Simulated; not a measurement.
# The stack of 1T-CdI2 under bismuthene, shifted by two thirds of the diagonal between two gates

Aim: screening and gap of the neutral stack of 1T-CdI2 under bismuthene, shifted by two thirds of the diagonal between oppositely charged gates.

Main program and level: unnamed code; plane-wave DFT, PBE-D3(BJ), built-in PAW.

## 1. The structure

The cell holds 5 atoms: 2 I, 1 Cd and 2 Bi. Cell: a = 4.335 Å, b = 4.335 Å, c = 45.613 Å, α = 90.0°, β = 90.0°, γ = 120.0°. Regions: layer 1: 1T-CdI2, 3 atoms (2 I and 1 Cd); layer 2: bismuthene, 2 atoms (2 Bi). Vacuum lies along c.

## 2. Relaxation

The starting cell is a guess, so the in-plane lattice and the atoms are relaxed first, with the slab cut off from its images along the normal.

Contents of input.yaml:

```yaml
crystal:
  lattice:
    - [4.335, 0.0, 0.0]
    - [-2.1675, 3.7542201254, 0.0]
    - [0.0, 0.0, 45.6129326565]
  atoms:
    - { symbol: I, position: [0.6666666667, 0.3333333333, 0.41983707] }
    - { symbol: Cd, position: [0.0, 0.0, 0.4463967814] }
    - { symbol: I, position: [0.3333333333, 0.6666666667, 0.4729564928] }
    - { symbol: Bi, position: [0.3333333333, 0.6666666667, 0.5420158542] }
    - { symbol: Bi, position: [0.0, 0.0, 0.58016293] }
  periodic: [true, true, false]
kpoints:
  mp_grid: { grid: [12, 12, 1] }
hamiltonian:
  xc: pbe
  dispersion: d3bj
scf:
  occupations: { method: fermi_dirac, width: 0.05 }
  convergence: { dr2_threshold: 1.0e-09 }
relax:
  f_tol: 0.004
  max_steps: 90
  cell: {}
output:
  write_potential: true
  write_density: true
  volumetric_format: npy
```

On the command line:

```console
$ dft run input.yaml --threads 4 --pin off --max-ram 12288MiB --backend cpu --events-out ev --progress --plain --runs-dir out
```

Numbers of over 12 decimals in the logs are rounded to 6 here.

Log:

```text
Warning: relax.cell: scf.convergence.dr2_threshold = 1e-9 eV is looser than the 1.66812551401e-10 eV advised for a relaxation that steers and ends on the stress (1e-10 eV for each atom of the cell: 5, times the square of relax.cell.stress_2d_tol = 0.05 N/m over 17.3 Å (the atoms' height at the walk's start and 5 Å past either face), 2.888e-2 GPa, over a crystal's default 0.05). What an SCF threshold leaves in a stress goes as its square root, and in the free energy as the threshold itself, and one threshold admits the most on a small cell: [figures from the program's tests cut] Set scf.convergence.dr2_threshold to 1.66812551401e-10 eV or tighter. [rest of the remark cut]
Engine: dft, aarch64-unknown-linux-gnu
Pseudopotentials: kind: paw
Pseudopotential: I, paw, valence charge 17, recommended cutoff 420 eV (normal), I.paw
Pseudopotential: Cd, paw, valence charge 20, recommended cutoff 420 eV (normal), Cd.paw
Pseudopotential: Bi, paw, valence charge 15, recommended cutoff 420 eV (normal), Bi.paw
Functional definition: PBE
  parameter kappa = 0.804
  parameter beta = 0.066725
  exchange = pbe_x(kappa = kappa, mu = beta*pi^2/3)
  correlation = pbe_c(beta = beta)
Crystal: 5 atoms, lattice volume = 742.330 Å³
Basis set: ecut = 420 eV, 14595 PW (Γ), exchange–correlation on 60×60×640 points (8 copies of the dense FFT grid, shifted against one another)
Bands: 51, of which v1, the nominal top of the filled ones, is band 42 counted from 1 (41 counted from 0)
Symmetry: 6 space group operations
Space group: P3m1 (ITA 156), of the structure as read, at distance tolerance 9.1e-5 Å
k-points: 19 of 144 (time reversal used)
Non-local potential: I, projectors of the file, l = 0: 2, l = 1: 2, l = 2: 2, l = 3: 2
Non-local potential: Cd, projectors of the file, l = 0: 3, l = 1: 2, l = 2: 2, l = 3: 1
Non-local potential: Bi, projectors of the file, l = 0: 2, l = 1: 2, l = 2: 2, l = 3: 2
PAW form: soft (Blöchl's): semilocal exchange-correlation on the pseudo side does not see the compensation charge
PAW one-centre angular grid: I, 590 points (default); XC on 64 Gauss nodes
PAW one-centre angular grid: Cd, 590 points (default); XC on 64 Gauss nodes
PAW one-centre angular grid: Bi, 590 points (default); XC on 64 Gauss nodes
Initial density: superposition of atomic densities (neutral atoms: chi_scale 0, normalization atom), corrected by the library's trained network
Initial wavefunctions: pseudopotential atomic-orbital guess
Functional: x = pbe(κ = 0.804, μ = 0.219515), c = pbe(β = 0.066725)
SCF iter   1: F=—  HF=-48074.499461 eV  |F-HF|=—  |Δ(HF+E_count)|=         —  Δρ=1.33e-3  dr2=2.61e-1  ethr=1.77e-3  ⟨swp⟩=20.5  Hψ=6961  notcnv=0  defer=14
preconditioner: auto → Resta (q_TF=auto, 1.897 Å⁻¹)  ε∞=1.6  [insulator: Δε(μ)=0.640 eV  Ē_g=10.562 eV  σ=0.050 eV  W_gap=0.99  n_scr=104 (ndim 8)  ℏωp=8.2 eV  f_vac=0.754  D(μ)=0.00/eV (n_scr^D=0)  ε∞_Penn≈1.6  vacuum switching on, ρ_ref=8.1e-3 e/Å³]
SCF iter   2: F=—  HF=-48074.579767 eV  |F-HF|=—  |Δ(HF+E_count)|=   8.03e-2  Δρ=3.08e-3  dr2=3.46e0  ethr=3.11e-4  ⟨swp⟩=7.6  Hψ=2267  notcnv=0  defer=50  recentre
preconditioner: auto → LDOS  [metal: Δε(μ)=0.078 eV  Ē_g=10.716 eV  σ=0.050 eV  W_gap=0.37  n_scr=104 (ndim 8)  ℏωp=8.2 eV  f_vac=0.754  D(μ)=2.81/eV (n_scr^D=12)  β→1.0]
SCF iter   3: F=—  HF=-48074.470398 eV  |F-HF|=—  |Δ(HF+E_count)|=   1.09e-1  Δρ=1.02e-3  dr2=1.48e-1  ethr=3.11e-4  ⟨swp⟩=6.5  Hψ=1713  notcnv=0  defer=59
SCF iter   4: F=—  HF=-48074.453509 eV  |F-HF|=—  |Δ(HF+E_count)|=   1.69e-2  Δρ=8.52e-4  dr2=5.21e-2  ethr=1.77e-4  ⟨swp⟩=4.2  Hψ=1330  notcnv=0  defer=52
SCF iter   5: F=—  HF=-48074.443856 eV  |F-HF|=—  |Δ(HF+E_count)|=   9.65e-3  Δρ=4.08e-4  dr2=3.13e-3  ethr=6.20e-5  ⟨swp⟩=5.2  Hψ=1666  notcnv=0  defer=52
SCF iter   6: F=—  HF=-48074.443631 eV  |F-HF|=—  |Δ(HF+E_count)|=   2.25e-4  Δρ=2.19e-4  dr2=4.07e-4  ethr=3.73e-6  ⟨swp⟩=2.9  Hψ=1768  notcnv=0  defer=49
SCF iter   7: F=—  HF=-48074.443841 eV  |F-HF|=—  |Δ(HF+E_count)|=   2.10e-4  Δρ=1.57e-4  dr2=9.28e-4  ethr=4.84e-7  ⟨swp⟩=3.0  Hψ=2023  notcnv=0  defer=49
SCF iter   8: F=—  HF=-48074.443690 eV  |F-HF|=—  |Δ(HF+E_count)|=   1.51e-4  Δρ=4.41e-5  dr2=1.87e-4  ethr=4.84e-7  ⟨swp⟩=3.3  Hψ=1716  notcnv=0  defer=49
SCF iter   9: F=—  HF=-48074.443668 eV  |F-HF|=—  |Δ(HF+E_count)|=   2.22e-5  Δρ=1.25e-5  dr2=2.70e-5  ethr=2.22e-7  ⟨swp⟩=2.0  Hψ=1122  notcnv=0  defer=49
SCF iter  10: F=—  HF=-48074.443689 eV  |F-HF|=—  |Δ(HF+E_count)|=   2.08e-5  Δρ=4.23e-6  dr2=5.99e-7  ethr=3.22e-8  ⟨swp⟩=2.7  Hψ=1375  notcnv=0  defer=49
SCF iter  11: F=—  HF=-48074.443882 eV  |F-HF|=—  |Δ(HF+E_count)|=   1.93e-4  Δρ=2.02e-6  dr2=3.31e-7  ethr=7.14e-10  ⟨swp⟩=3.4  Hψ=1784  notcnv=0  defer=49
SCF iter  12: F=—  HF=-48074.443882 eV  |F-HF|=—  |Δ(HF+E_count)|=   2.28e-9  Δρ=6.06e-7  dr2=1.32e-8  ethr=3.95e-10  ⟨swp⟩=2.4  Hψ=1212  notcnv=0  defer=49
SCF iter  13: F=—  HF=-48074.443882 eV  |F-HF|=—  |Δ(HF+E_count)|=   4.25e-9  Δρ=4.28e-7  dr2=5.54e-9  ethr=1.57e-11  ⟨swp⟩=3.6  Hψ=1998  notcnv=0  defer=50
SCF iter  14: F=-48074.443882 eV  HF=-48074.443882 eV  |F-HF|=1.89e-10  |Δ(HF+E_count)|=  2.26e-10  Δρ=1.81e-7  dr2=6.07e-10  ethr=1.19e-12  ⟨swp⟩=11.4  Hψ=7496  notcnv=0
SCF 1 converged in 14 iterations: F = -48074.443882 eV  dr2 = 6.07e-10
  greatest PAW one-centre occupation: 1.000 electrons in one spin orbital (limit 2), on the Cd atom at site 1 (counted from 0), in its partial waves of l = 0
relax step   1: F+E_penalty+E_count = -48074.44388172 eV  Δ(F+E_penalty+E_count) = +0.000e0 eV  max|allowed force component| = 3.080e0 eV/Å  Δτ_max = 0.0000 Å  P = +7.480 N/m  Ω = 742.330 Å³  fix = [c, alpha, beta]  reactions: c +0.000 N/m  (14 SCF iters, accepted)
Crystal: 5 atoms, lattice volume = 750.632 Å³
Basis set: ecut = 420 eV, 14799 PW (Γ), exchange–correlation on 60×60×640 points (8 copies of the dense FFT grid, shifted against one another)
Initial density: handed on by an earlier stage of this run
Initial wavefunctions: those handed on with the density
iter 1 solved again at ethr=9.96e-5 eV; its pass at ethr=3.10e-3 eV (dr2=8.36e-2 eV) is discarded
SCF iter   1: F=—  HF=-48075.232877 eV  |F-HF|=—  |Δ(HF+E_count)|=         —  Δρ=1.71e-3  dr2=8.77e-2  ethr=9.96e-5  ⟨swp⟩=5.6  Hψ=6711  notcnv=0
preconditioner: auto → LDOS  [insulator: Δε(μ)=0.169 eV  Ē_g=10.547 eV  σ=0.050 eV  W_gap=0.65  n_scr=104 (ndim 8)  ℏωp=8.1 eV  f_vac=0.750  D(μ)=0.74/eV (n_scr^D=6)  ε∞_Penn≈1.6  β→1.0]
SCF iter   2: F=—  HF=-48075.228089 eV  |F-HF|=—  |Δ(HF+E_count)|=   4.79e-3  Δρ=7.84e-4  dr2=2.24e-2  ethr=9.96e-5  ⟨swp⟩=4.9  Hψ=2135  notcnv=0  defer=23
[...]
relax step   4: F+E_penalty+E_count = -48075.99910696 eV  Δ(F+E_penalty+E_count) = -2.922e-1 eV  max|allowed force component| = 4.532e-1 eV/Å  Δτ_max = 0.1948 Å  P = -0.039 N/m  Ω = 753.596 Å³  energy of the carried Pulay correction = -5.072e-4 eV  fix = [c, alpha, beta]  reactions: c -0.000 N/m  (11 SCF iters, accepted)
relax step   5: F+E_penalty+E_count = -48076.17108430 eV  Δ(F+E_penalty+E_count) = -1.720e-1 eV  max|allowed force component| = 2.880e-1 eV/Å  Δτ_max = 0.1949 Å  P = -0.747 N/m  Ω = 743.470 Å³  energy of the carried Pulay correction = -5.169e-5 eV  fix = [c, alpha, beta]  reactions: c -0.000 N/m  (10 SCF iters, accepted)
relax step   6: F+E_penalty+E_count = -48076.25783094 eV  Δ(F+E_penalty+E_count) = -8.675e-2 eV  max|allowed force component| = 1.398e-1 eV/Å  Δτ_max = 0.2000 Å  P = -0.453 N/m  Ω = 725.279 Å³  energy of the carried Pulay correction = +7.824e-4 eV  fix = [c, alpha, beta]  reactions: c -0.000 N/m  (10 SCF iters, accepted)
relax step   7: F+E_penalty+E_count = -48076.27645402 eV  Δ(F+E_penalty+E_count) = -1.862e-2 eV  max|allowed force component| = 2.963e-2 eV/Å  Δτ_max = 0.1693 Å  P = -0.052 N/m  Ω = 716.354 Å³  energy of the carried Pulay correction = +1.199e-3 eV  fix = [c, alpha, beta]  reactions: c -0.000 N/m  (10 SCF iters, accepted)
relax step   8: F+E_penalty+E_count = -48076.27669109 eV  Δ(F+E_penalty+E_count) = -2.371e-4 eV  max|allowed force component| = 2.096e-2 eV/Å  Δτ_max = 0.0138 Å  P = -0.080 N/m  Ω = 715.097 Å³  energy of the carried Pulay correction = +1.258e-3 eV  fix = [c, alpha, beta]  reactions: c -0.000 N/m  (8 SCF iters, accepted)
relax step   9: F+E_penalty+E_count = -48076.27684077 eV  Δ(F+E_penalty+E_count) = -1.497e-4 eV  max|allowed force component| = 9.193e-3 eV/Å  Δτ_max = 0.0070 Å  P = +0.005 N/m  Ω = 714.050 Å³  energy of the carried Pulay correction = +1.308e-3 eV  fix = [c, alpha, beta]  reactions: c +0.000 N/m  (8 SCF iters, accepted)
relax step  10: F+E_penalty+E_count = -48076.27684398 eV  Δ(F+E_penalty+E_count) = -3.215e-6 eV  max|allowed force component| = 3.574e-4 eV/Å  Δτ_max = 0.0009 Å  P = +0.001 N/m  Ω = 714.145 Å³  energy of the carried Pulay correction = +1.303e-3 eV  fix = [c, alpha, beta]  reactions: c +0.000 N/m  (7 SCF iters, accepted)
Initial wavefunctions: pseudopotential atomic-orbital guess (no wavefunctions were taken with the density)
iter 1 solved again at ethr=1.11e-7 eV; its pass at ethr=3.10e-3 eV (dr2=9.31e-5 eV) is discarded
SCF iter   1: F=—  HF=-48076.275842 eV  |F-HF|=—  |Δ(HF+E_count)|=         —  Δρ=2.89e-5  dr2=1.05e-6  ethr=1.11e-7  ⟨swp⟩=7.6  Hψ=10807  notcnv=0  defer=1
preconditioner: auto → LDOS  [insulator: Δε(μ)=0.148 eV  Ē_g=10.124 eV  σ=0.050 eV  W_gap=0.61  n_scr=104 (ndim 8)  ℏωp=8.3 eV  f_vac=0.716  D(μ)=0.27/eV (n_scr^D=2)  ε∞_Penn≈1.7  β→1.0]
SCF iter   2: F=—  HF=-48076.275588 eV  |F-HF|=—  |Δ(HF+E_count)|=   2.54e-4  Δρ=1.33e-5  dr2=7.90e-7  ethr=1.25e-9  ⟨swp⟩=3.5  Hψ=2290  notcnv=0
SCF iter   3: F=—  HF=-48076.275588 eV  |F-HF|=—  |Δ(HF+E_count)|=   2.61e-7  Δρ=5.88e-6  dr2=2.04e-7  ethr=9.40e-10  ⟨swp⟩=2.6  Hψ=1855  notcnv=0
SCF iter   4: F=—  HF=-48076.275588 eV  |F-HF|=—  |Δ(HF+E_count)|=   6.31e-8  Δρ=1.37e-6  dr2=3.02e-8  ethr=2.43e-10  ⟨swp⟩=3.0  Hψ=2039  notcnv=0
SCF iter   5: F=—  HF=-48076.275588 eV  |F-HF|=—  |Δ(HF+E_count)|=   4.02e-9  Δρ=4.86e-7  dr2=1.57e-8  ethr=3.60e-11  ⟨swp⟩=2.8  Hψ=1863  notcnv=0
SCF iter   6: F=—  HF=-48076.275588 eV  |F-HF|=—  |Δ(HF+E_count)|=   1.18e-9  Δρ=2.22e-7  dr2=1.59e-9  ethr=1.87e-11  ⟨swp⟩=2.0  Hψ=1238  notcnv=0
SCF iter   7: F=-48076.275588 eV  HF=-48076.275588 eV  |F-HF|=1.89e-10  |Δ(HF+E_count)|=  1.09e-10  Δρ=7.74e-8  dr2=1.79e-10  ethr=1.19e-12  ⟨swp⟩=22.5  Hψ=7245  notcnv=0
SCF 11 converged in 7 iterations: F = -48076.275588 eV  dr2 = 1.79e-10
relax step  11: F+E_penalty+E_count = -48076.27558785 eV  Δ(F+E_penalty+E_count) = +1.256e-3 eV  max|allowed force component| = 4.064e-4 eV/Å  Δτ_max = 0.0000 Å  P = -0.000 N/m  Ω = 714.145 Å³  fix = [c, alpha, beta]  reactions: c -0.000 N/m  stress off target by 2.45e-4 N/m on what of the cell is left free  SCF on the basis re-selected at this cell (its energy is not comparable with the rows above)  (7 SCF iters)
basis re-selected at this cell: Δ(F+E_penalty+E_count) = +1.256e-3 eV, ΔP = -0.001 N/m vs the last step (what re-selecting the basis moved, of the pressure what is left beyond the Pulay correction that the steps carried, after the strain that the cell walked since its last selection, with what the two solves' SCF thresholds leave and, on support functions, any second-order correction that the steps lacked; it is no m [...]
WARN: The output density's exchange-correlation potential varies sharply where the density is thin. Do not read a vacuum level from v_tot or v_xc, or from such a field of the output density. On a cell that repeats whose density bears no net charge and no dipole along the vacuum's axis use v_es (v_loc + v_h of the components); under efield.dipole_correction with no amplitude use v_es + v_field, which holds any externa [...]
SCF converged after 7 iterations
Free energy (F): -48076.275588 eV
Harris-Foulkes:  -48076.275588 eV  (|F-HF|=1.89e-10)
Internal energy: -48076.273052 eV  (E = F + TS)
E sigma→0 (E₀):  -48076.274320 eV
Entropy (-TS):   -0.002536 eV (-0.507 meV/atom)
Fermi energy:    -3.937258 eV
--- Per-component energies (eV) ---
  E_band       = -2553.792437
  E_kinetic    = 1486.581134
  E_local      = -317616.953048  (includes V_loc(G=0)·N_el)
  E_nonlocal   = 971.016040
  E_hartree    = 157658.364803
  E_xc         = -733.473429
  E_vxc        = -764.622252  (∫ρ·V_xc dr)
  E_paw        = -35042.989607  (= ΣΔE_a)
  E_vpaw       = -1946.546803  (= ΣTr[D̂ρ^β])
  E_aug_tail   = -0.000856  (compensation charges beyond the density's cutoff)
  E_ewald      = 145202.569941
  E_disp       = -1.388029  (pairwise vdW)
  E_smearing   = -0.002536  (= −TS)
  E_closure    = -0.000000  (closes the sum)
  Σ components = -48076.275588   (vs F -48076.275588, Δ=0.00e0)
--- Forces (eV/Å), atoms counted from 1 ---
  atom   1  I      0.00000000     0.00000000     0.00009064
  atom   2  Cd     0.00000000     0.00000000    -0.00034199
  atom   3  I      0.00000000     0.00000000     0.00040673
  atom   4  Bi     0.00000000     0.00000000    -0.00037721
  atom   5  Bi    -0.00000000    -0.00000000     0.00022358
  max |Σ_I F_I| component: 1.75e-6 eV/Å
--- 2D stress c σ (N/m, compression-positive) ---
       -0.000245      -0.000000      -0.000000
       -0.000000      -0.000245      -0.000000
       -0.000000      -0.000000      -0.000000
  P = ½ c Tr σ = -0.0002 N/m
--- Band table (eV; the first three rows and the last of 19) ---
  k-point 0: bands = [... 38 lower, -6.2827, -5.0435, -3.9922, -3.9922, -3.5905, -2.9924, -1.7198, -1.4673, ... 5 higher]
  k-point 1: bands = [... 38 lower, -6.2797, -5.0125, -4.8135, -4.1563, -3.1964, -2.5382, -1.7559, -1.4270, ... 5 higher]
  k-point 2: bands = [... 38 lower, -6.3065, -5.8063, -4.9509, -4.5237, -2.9689, -2.7210, -1.4807, -1.0951, ... 5 higher]
  k-point 18: bands = [... 38 lower, -7.0728, -6.8949, -6.2442, -6.0890, -3.2312, -2.9567, -1.1898, -1.1616, ... 5 higher]
  the weakly bound empty levels are not read free of the cell's end (no_gap_told)
--- Relaxed structure (10 steps of the walk, 10 accepted, 1 SCFs on fresh bases) ---
  F+E_penalty+E_count = -48076.27558785 eV   max|allowed force component| = 4.064e-4 eV/Å   (the final SCF, on the basis selected at the relaxed cell)
  cell:  # Å, volume = 714.1451 Å³
    - [4.251908, 0, 0]
    - [-2.125954, 3.682261, 0]
    - [0, 0, 45.6129326565]
  atoms:
    - { symbol: I, position: [0.666667, 0.333333, 0.396385] }
    - { symbol: Cd, position: [-1.9496220240911235e-17, -2.3684757860264052e-17, 0.434344] }
    - { symbol: I, position: [0.333333, 0.666667, 0.472578] }
    - { symbol: Bi, position: [0.333333, 0.666667, 0.559727] }
    - { symbol: Bi, position: [-7.7271349396091e-18, -2.3684757860264052e-17, 0.598334] }
```

The job ended after 4 min (4 threads of Arm Neoverse V1, shared host; peak memory 1.5 GiB; 16 min of CPU time).

The steps of the relaxation:

```csv
step,energy less that of the first step (eV),largest force component (eV/Å),volume (Å³)
1,0.0000,3.0798,742.33
2,-0.7800,1.8084,750.63
3,-1.2631,1.0397,755.08
4,-1.5552,0.4532,753.60
5,-1.7272,0.2880,743.47
6,-1.8139,0.1398,725.28
7,-1.8326,0.0296,716.35
8,-1.8328,0.0210,715.10
9,-1.8330,0.0092,714.05
10,-1.8330,0.0004,714.15
11*,-1.8317,0.0004,714.15
```

Relaxation steps marked * repeat the geometry before them on a plane-wave basis chosen anew for their cell, so energy and pressure can jump there.

The run keeps the 6 symmetry operations that it works with, so distortions that break them were not tested.

```csv
cell as run,before,after,change
a (Å),4.335,4.252,-1.9 %
b (Å),4.335,4.252,-1.9 %
```

The atoms that moved most (Å, along periodic axes as changes of fractional coordinates times the final cell, across vacuum about the mean position):

```csv
atom,dx,dy,dz,length
I1,0.000,0.000,-1.070,1.070
Bi5,0.000,0.000,0.829,0.829
Bi4,0.000,0.000,0.808,0.808
Cd2,0.000,0.000,-0.550,0.550
I3,0.000,0.000,-0.017,0.017
```

The relaxed structure:

```cif
data_structure
_symmetry_space_group_name_H-M 'P 1'
_symmetry_Int_Tables_number 1
_cell_length_a 4.2519
_cell_length_b 4.2519
_cell_length_c 45.6129
_cell_angle_alpha 90.000
_cell_angle_beta 90.000
_cell_angle_gamma 120.000
_cell_volume 714.15
loop_
_atom_site_label
_atom_site_type_symbol
_atom_site_fract_x
_atom_site_fract_y
_atom_site_fract_z
_atom_site_occupancy
I1 I 0.66667 0.33333 0.39639 1
Cd2 Cd 0.00000 0.00000 0.43434 1
I3 I 0.33333 0.66667 0.47258 1
Bi4 Bi 0.33333 0.66667 0.55973 1
Bi5 Bi 0.00000 0.00000 0.59833 1
```

This step gave:

| Item | Value |
| --- | --- |
| energy at zero smearing | -48076.2743 eV |

The lattice constant a goes from 4.335 to 4.252 Å.

(Part 1 of 3 ends here.)

[Logs are printed without paths, hosts, clocks, repeated set-up lines and the standing remarks that a program may print on its own settings, such as how far it seeks lower states.]

[Hosts, paths, dates, database ids (printed as entryN), source tags and the programs' standing remarks are cut or masked in the printed files.]

[Maps of the electrostatic potential energy from the program leave out the sawtooth potential of an applied field or a dipole correction, so their vacuum need not be flat; planar profiles and work functions include it.]
